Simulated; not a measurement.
Two G0W0 runs on GaS (GaSe type monolayer).

The cell holds 4 atoms: 2 Ga and 2 S. Its edges and angles: a = 3.592 Å, b = 3.592 Å, c = 32.500 Å, α = 90.0°, β = 90.0°, γ = 120.0°. Vacuum lies along c.

```
Ga S
1.0
     3.59210    0.00000    0.00000
    -1.79605    3.11085    0.00000
     0.00000    0.00000   32.50000
Ga S
2 2
Cartesian
  0.0000 2.0739 17.4753
  0.0000 2.0739 15.0247
  1.7960 1.0369 18.5684
  1.7960 1.0369 13.9316
```

The structure was relaxed with PBE-D3(BJ). The runs that relaxed it are not among those shown.

The first (start PBE, 6×6×1 mesh, 482 empty bands, screening to 70 eV, PAW set soft_1 files; 1 × NVIDIA H100 80GB HBM3 (shared by 6 runs) with 3 threads of AMD EPYC 7R13 (Zen 3), shared host) gave, on its mesh: starting gap 2.54 eV, G0W0 gap 3.85 eV, mean of 1 + 4πα/V (set by the cell height) 1.99, 43 s.

The second gave: starting gap 2.54 eV, G0W0 gap 3.74 eV, mean of 1 + 4πα/V (set by the cell height) 2.01, 29 s.

Question: What was changed in the input? Choose among start, files, mesh, bands and cutoff, frequency model or another key.

Changed: empty bands from 482 to 193 and screening cutoff (eV) from 70.0 to 38. The starting gap stayed, which rules out the functional and points to the GW step. Other changes could give like numbers; this is the one that was made.

Limits: not at the basis limit; coarse mesh for a sheet; no spin-orbit coupling.

[Paths, hosts, dates, memory and timing lines, banners, echoed tables and standing remarks are left out of the program output.]

[Logs are printed without paths, hosts, clocks, repeated set-up lines and the standing remarks that a program may print on its own settings, such as how far it seeks lower states.]

[Runs of the session that timed out or met a known fault of the program may be left out.]

[Cells called generated may have been cut or substituted from an entry of the Crystallography Open Database or the Materials Project.]

[Hosts, paths, dates, database ids (printed as entryN), source tags and the programs' standing remarks are cut or masked in the printed files.]
